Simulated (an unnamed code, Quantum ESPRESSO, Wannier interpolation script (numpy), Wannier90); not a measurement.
# 2H NiF2 monolayer: anomalous Hall and Nernst conductivities from Wannier functions, part 2 of 2

How large a transverse current does the Berry curvature of 2H NiF2 monolayer drive, and how does it follow the filling?

unnamed code; PBE, plane waves, spinors with spin–orbit coupling; Wannier interpolation.

So far. Step 5 (Topological invariants): The lowest 32 bands and the next ones touch, or come too close for this mesh to tell, so no index of the whole zone is read. Step 6 (The Wannier set): The run wrote the overlaps, projections and energies for the next step.

**7. Berry-phase sums**

The Berry curvature peaks sharply where spin–orbit coupling splits states near the Fermi energy, so the sum is repeated on finer meshes, and a temperature smooths the occupation step.

A script picks the subspace from the projections, lowers the spread by a short descent, and takes spin and orbital operators from the orthonormalised projections. Pairs of states closer than 0.02 eV are damped in the spin and orbital sums (the key broadening serves the optics alone). Meshes are rounded to multiples of the Wannier mesh, and the results are averaged over the point group, which imposes its zeros and equalities. The tops of the windows are set anew from the energies on the Wannier mesh. The cell holds 15.3 Å along the normal, vacuum included. Logs give S/cm of that cell; tables and results give the sheet's conductance, and components with a current or field along the normal have no meaning. The axis is that of the majority spin, which the programs print as a positive magnetization.

File berry.in:

```
seed = w
model = projections
fermi_energy = -3.12158
temperature = 100
threads = 4
electrons = 24
moments = -0.000 -0.000 1.612  -0.000 -0.000 0.282  0.000 0.000 0.282
meshes = 65 65 1  140 140 1  210 210 1
reduce_mesh = true
outer_window = -26.82 8.89
frozen_window = -26.82 -0.62
subspace_iterations = 15
spread_steps = 150
start = atomic
broadening = 0.05
plane = -0.5 -0.5 -0.0  1 0 0  0 1 0
plane_points = 61
node_window = 0.2
node_mesh = 14
tight_binding_limit = true
bands_file = bands.tsv
path = 0 0 0  0.5 -0 0  0.33333333 0.33333333 0  0 0 0
check_window = 1.5
```

The run is started by

```
$ python berry.py berry.in
```

Run time: 12 s. Hardware: 4 threads of Arm Neoverse V2, shared host; peak memory 0.14 GiB.

Counting electrons on the dense mesh moves the Fermi energy by +26 meV from the typed one; the mesh and smearing of the self-consistent run and the miss of the model all enter. All sums of the script use the moved value.

The model follows the run's bands within 1.5 eV of the Fermi energy to 2.2 meV r.m.s. and 8.2 meV at worst, inside the 50 and 400 meV that were set as limits.

Wannier model against the run's bands. The electronic bands at the labelled points (eV, zero at the Fermi level of the self-consistent run; # counts the bands kept):

```
          point    #16    #17    #18    #19   #20   #21   #22   #23
              Γ  -1.39  -1.26  -0.33  -0.19  0.05  0.14  2.37  2.75
0.53 of the way  -1.55  -1.41  -0.43  -0.26  0.09  0.42  4.88  5.17
              M  -1.68  -1.56  -0.62  -0.28  0.29  0.62  7.93  8.30
0.47 of the way  -1.64  -1.43  -0.92  -0.01  0.22  0.71  8.29  8.71
              K  -1.41  -1.29  -1.29   0.14  0.22  0.76  8.87  9.34
0.53 of the way  -1.52  -1.45  -0.50  -0.18  0.02  0.48  4.92  5.20
              Γ  -1.39  -1.26  -0.33  -0.19  0.05  0.14  2.37  2.75
```

The same for DFT:

```
point    #16    #17    #18    #19    #20   #21   #22   #23
    Γ  -1.50  -1.39  -1.26  -0.33  -0.19  0.05  0.14  2.37
    M  -1.74  -1.68  -1.56  -0.63  -0.28  0.29  0.62  7.16
    K  -1.71  -1.41  -1.29  -1.28   0.14  0.22  0.76  7.89
    Γ  -1.50  -1.39  -1.26  -0.33  -0.19  0.05  0.14  2.37
```

On the meshes from coarse to fine the Hall conductance at 100 K reads 0.054, 0.054 and 0.054 e²/h. The value is small.

On the meshes from coarse to fine the spin Hall component z:xy at 100 K reads 0.017, 0.016 and 0.016 (hbar/e) e²/h. The value is small.

T = 100 K, mesh [210, 210, 1]. Anomalous Hall conductivity, xy against shift of the Fermi energy, zero at the neutral filling:

```
shift of the Fermi energy (eV)  anomalous Hall conductivity, xy (e²/h)
                         -1.50                                  -0.396
                         -1.35                                  -0.009
                         -1.20                                    -0.3
                         -1.05                                  -0.164
                         -0.95                                  -0.099
                         -0.80                                  -0.044
                         -0.65                                  -0.014
                         -0.50                                  -0.075
                         -0.35                                  -0.862
                         -0.20                                   0.054
                         -0.05                                   0.046
                          0.00                                   0.054
                          0.05                                   0.757
                          0.20                                   0.377
                          0.35                                   0.086
                          0.50                                       0
                          0.65                                   0.015
                          0.80                                       0
                          0.95                                       0
                          1.05                                       0
                          1.20                                       0
                          1.35                                       0
                          1.50                                       0
```

Bands and moments of 0 K. The anomalous Nernst conductivity, xy by T:

```
T (K)  anomalous Nernst conductivity, xy (nA/K)
   50                                    -0.081
  100                                    -0.416
  150                                    -0.818
  200                                     -1.12
  300                                     -1.45
  400                                     -1.54
  500                                     -1.53
```

T = 100 K, mesh [210, 210, 1]. Table of spin Hall conductivity, z:xy by shift of the Fermi energy, zero at the neutral filling:

```
shift of the Fermi energy (eV)  spin Hall conductivity, z:xy ((hbar/e) e²/h)
                         -1.50                                         0.069
                         -1.40                                        -0.027
                         -1.30                                        -0.034
                         -1.20                                        -0.131
                         -1.10                                        -0.107
                         -1.00                                        -0.061
                         -0.90                                        -0.038
                         -0.80                                        -0.022
                         -0.65                                        -0.008
                         -0.55                                        -0.018
                         -0.45                                        -0.097
                         -0.35                                        -0.411
                         -0.25                                        -0.018
                         -0.15                                         0.016
                         -0.05                                         0.011
                          0.00                                         0.016
                          0.05                                         0.356
                          0.15                                         0.296
                          0.25                                         0.124
                          0.35                                         0.042
                          0.45                                          0.01
                          0.55                                        -0.006
                          0.65                                         0.002
                          0.80                                        -0.002
                          0.90                                        -0.002
                          1.00                                        -0.002
                          1.10                                        -0.002
                          1.20                                        -0.002
                          1.30                                        -0.002
                          1.40                                        -0.002
                          1.50                                        -0.002
```

The orbital current is built from atom-centred L of all projected shells; its size, and at times its sign, hang on that choice and on the model.

T = 100 K, mesh [210, 210, 1]. The orbital Hall conductivity, z:xy by shift of the Fermi energy, zero at the neutral filling:

```
shift of the Fermi energy (eV)  orbital Hall conductivity, z:xy ((hbar/e) e²/h)
                         -1.50                                           -0.072
                         -1.40                                           -0.246
                         -1.30                                           -0.227
                         -1.20                                           -0.083
                         -1.10                                            0.023
                         -1.00                                            0.098
                         -0.90                                            0.108
                         -0.80                                            0.089
                         -0.65                                            0.031
                         -0.55                                            0.009
                         -0.45                                             0.12
                         -0.35                                             0.74
                         -0.25                                            -0.04
                         -0.15                                           -0.107
                         -0.05                                           -0.131
                          0.00                                            0.095
                          0.05                                            0.981
                          0.15                                             1.60
                          0.25                                             1.76
                          0.35                                             1.66
                          0.45                                             1.23
                          0.55                                            0.683
                          0.65                                           -0.061
                          0.80                                           -0.143
                          0.90                                           -0.143
                          1.00                                           -0.143
                          1.10                                           -0.143
                          1.20                                           -0.143
                          1.30                                           -0.143
                          1.40                                           -0.143
                          1.50                                           -0.143
```

Sign(Ω) log10(1 + |Ω|/Å²), Ω along z of the filled states over k along [1.0, 0.0, 0.0] and k along [0.0, 1.0, 0.0].

Ten even steps from '_' (-0.267) to '@' (0.312), each cell a mean:
```
==----::::............::::--====++****####******######**++++
++++==----::::......::::::--====++****##**++++++++++**##****
****++====--::::::::::::----====++****##++++++++**++++**####
##****++====----::::::::----====++****##**++++******++++**##
####****++++====------------====++****####**++++******++++**
####******++++========----======++****######**++++++++++++**
######****++++++================++******########**++++++++##
####********@@@@##==============**@@@@##****################
##**********@@@@@@**..========--::##@@@@##**********########
******++++++++##%%**__..========..__++%%##++++++++++********
++++++++++++++==++==::============--::--================++++
--==================================================--------
------------------============================--------------
::::::::::::::::------==========::::==========------::::::::
..............::::::------====--..::..--======------::::::..
....______........::::::--======**%%%%**++====------::::....
..____________......::::----====**@@@@@@##======----::::....
..______________......::----====++**%%%%##++++====----::::..
....______________....::::--====++************++====----::..
::....____________....::::--====++****######****++++==----::
::::....__________....::::--====++****##########****++====--
----::::..............::::--====++****######%%######**++++==
```
Columns: k along [1.0, 0.0, 0.0] from -0.5 to 0.5; rows upwards: k along [0.0, 1.0, 0.0] from -0.5 to 0.5.

**8. A changed input**

One choice of the model is changed to see whether the results hang on it: no averaging over the point group.

File berry.in:

```
seed = w
model = projections
fermi_energy = -3.12158
temperature = 100
threads = 4
electrons = 24
moments = -0.000 -0.000 1.612  -0.000 -0.000 0.282  0.000 0.000 0.282
meshes = 65 65 1
outer_window = -26.82 8.89
frozen_window = -26.82 -0.62
subspace_iterations = 15
spread_steps = 150
start = atomic
broadening = 0.05
symmetrise = false
reduce_mesh = false
bands_file = bands.tsv
path = 0 0 0  0.5 -0 0  0.33333333 0.33333333 0  0 0 0
check_window = 1.5
```

The run is started by

```
$ python berry.py berry.in
```

It took 5.4 s on 4 threads; peak memory 0.12 GiB; 12 s of CPU time.

Numbers from this step:

- gauge-invariant spread: 13.08 Å²
- miss along the path near the Fermi energy, r.m.s.: 0.002178 eV
- miss along the path near the Fermi energy, largest: 0.008164 eV
- total spread: 14.89 Å²

On the same mesh the Hall value goes from 0.0544 to 0.0550 e²/h; both are small. The Nernst value goes from -0.41 to -0.42 nA/K.

**9. A variant**

The frozen window is ended under the Fermi energy on purpose, to show what it protects.

File berry.in:

```
seed = w
model = projections
fermi_energy = -3.12158
temperature = 100
threads = 4
electrons = 24
moments = -0.000 -0.000 1.612  -0.000 -0.000 0.282  0.000 0.000 0.282
meshes = 65 65 1  140 140 1
reduce_mesh = true
outer_window = -26.82 8.89
subspace_iterations = 15
spread_steps = 150
start = atomic
broadening = 0.05
frozen_window = -26.82 -3.62
bands_file = bands.tsv
path = 0 0 0  0.5 -0 0  0.33333333 0.33333333 0  0 0 0
check_window = 1.5
```

The run is started by

```
$ python berry.py berry.in
```

Run time: 6 s. Hardware: 4 threads; peak memory 0.13 GiB.

This step gave:

```yaml
gauge_invariant_spread: 13.02 Å²
miss_along_the_path_near_the_fermi_energy_r_m_s: 0.008957 eV
miss_along_the_path_near_the_fermi_energy_largest: 0.03853 eV
total_spread: 14.82 Å²
```

The miss along the path goes from 2.2 to 9.0 meV r.m.s. This model isn't held to the run's states at the Fermi energy, so its sums don't count.

**10. Summary of results**

| Property | Result |
| --- | --- |
| state | ferromagnetic |
| anomalous Hall conductivity at 100 K, σ_xy | 0.054 e²/h |
| anomalous Nernst conductivity at 100 K, α_xy | -0.416 nA/K |
| spin Hall conductivity z:xy (spin:current,field) at 100 K | 0.016 (hbar/e) e²/h |
| Wannier functions | 28, miss along the path 2.2 meV r.m.s. near the Fermi energy |

**Reading.** At 100 K the intrinsic Hall conductivity of the sheet is 0.054 e²/h. The spin Hall conductivity z:xy is 0.016 (hbar/e) e²/h. A shift of the Fermi energy by ±0.1 eV moves the largest component between 0.046 and 0.917 e²/h, so doping, disorder or another functional can change it much. The curvature on the map reaches about 2.3 Å². In the results only the spin Hall component with the spin along the moments is given; where spin–orbit splittings are small, it also hangs on the damping of close pairs (0.02 eV here). Only the intrinsic part is computed; wherever there are carriers, scattering adds side-jump and skew parts of either sign. The typed magnetic state was kept; it was not shown to be the lowest, and a real sample may order otherwise. Without a Hubbard U, semilocal functionals describe the d shells of such compounds poorly.

[Logs and program files are shortened in this print: banners, set-up blocks, solver, clock and traceback lines can be left out without a mark of their own.]

[Logs are printed without paths, hosts, clocks, repeated set-up lines and the standing remarks that a program may print on its own settings, such as how far it seeks lower states.]

[Hosts, paths, dates, database ids (printed as entryN), source tags and the programs' standing remarks are cut or masked in the printed files.]

[Where a cell is said to come from a database of computed structures, the database is the Materials Project.]

[Lattice constants of own cells that a recipe calls measured were typed without a cited source.]

[This study's Quantum ESPRESSO runs used version 7.5.]
